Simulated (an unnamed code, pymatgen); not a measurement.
**Cs2SrSi2: calculated diffraction lines**

Space group I4/mmm (no. 139), a = 4.8001 Å, c = 15.5975 Å.

```csv
site,atom,x,y,z
4d,Cs,1/2,0,1/4
2a,Sr,0,0,0
4e,Si,1/2,1/2,0.0720
```

A made-up structure: cell and coordinates come from a PBEsol relaxation of a made-up starting structure.

Give the powder pattern for Mo Kα1 X-rays, λ = 0.7093 Å, 2θ from 1° to 30° (lines of intensity 0.5 or more; isotropic B of 1.2 Å² (Cs), 1.49 Å² (Sr) and 1.93 Å² (Si)).

```tsv
2θ (°)	d (Å)	I	hkl
5.213	7.7987	25.2	002
8.867	4.5878	1.9	101
10.437	3.8994	33.6	004
11.543	3.5268	5.3	103
11.995	3.3942	5.5	110
13.087	3.1122	100.0	112
15.585	2.6157	6.5	105
15.682	2.5996	5.2	006
15.925	2.5602	13.6	114
16.995	2.4000	26.8	200
17.788	2.2939	5.5	202
19.200	2.1266	0.7	211
19.790	2.0638	18.6	116
19.984	2.0439	22.8	204
20.213	2.0211	3.9	107
20.593	1.9842	2.1	213
20.961	1.9497	3.9	008
23.138	1.7684	3.7	215
23.204	1.7634	6.3	206
24.125	1.6971	9.0	220
24.218	1.6906	5.4	118
24.698	1.6583	2.1	222
25.132	1.6301	1.4	109
26.285	1.5597	0.7	0 0 10
26.348	1.5561	9.3	224
26.524	1.5459	3.1	217
27.023	1.5179	1.2	310
27.108	1.5133	6.8	208
27.540	1.4900	20.6	312
28.849	1.4237	0.8	305
28.904	1.4211	3.0	226
28.983	1.4173	6.8	1 1 10
29.040	1.4145	4.2	314
```

The strongest lines are 112 at 13.09°, 004 at 10.44° and 200 at 17.00°. These are simulated lines (pymatgen; kinematic powder X-ray diffraction, neutral independent atoms without anomalous dispersion, Lorentz-polarisation factor of an unpolarised beam without monochromator).

Intensity goes as |F|² × multiplicity × Lorentz-polarisation factor, with F = Σ f exp(−B s²) × Σ exp 2πi(hx + ky + lz) over the elements, s = sin θ/λ (f in electrons):

| hkl | s (Å⁻¹) | Cs: f·T × phase sum | Sr: f·T × phase sum | Si: f·T × phase sum | abs F | m | LP | I |
| --- | --- | --- | --- | --- | --- | --- | --- | --- |
| 112 | 0.161 | 45.14 × (4.00) | 30.53 × (2.00) | 10.01 × (2.47) | 266.4 | 8 | 151.0 | 100.0 |
| 105 | 0.191 | 42.50 × (0.00) | 28.74 × (2.00) | 9.19 × (2.55) | 80.9 | 8 | 105.8 | 6.5 |
| 202 | 0.218 | 40.24 × (-4.00) | 27.16 × (2.00) | 8.54 × (2.47) | 85.5 | 8 | 80.7 | 5.5 |

For 112, |F| is 95 % of what all atoms in phase would give; for 105 it is 31 %.

Measured cost of the runs behind these results (Cs2SrSi2), all on 4 threads of Arm Neoverse V1, shared host:

| program | run | level | atoms | k-mesh | cutoff | wall time |
| --- | --- | --- | --- | --- | --- | --- |
| pymatgen | X-ray powder pattern | – | – | – | – | 1.4 s |
| unnamed code | cell relaxation | PBEsol | 5 | 7×7×7 | 420 eV | 43 s |

[Logs are printed without paths, hosts, clocks, repeated set-up lines and the standing remarks that a program may print on its own settings, such as how far it seeks lower states.]

[A formula made up here can match a known compound.]
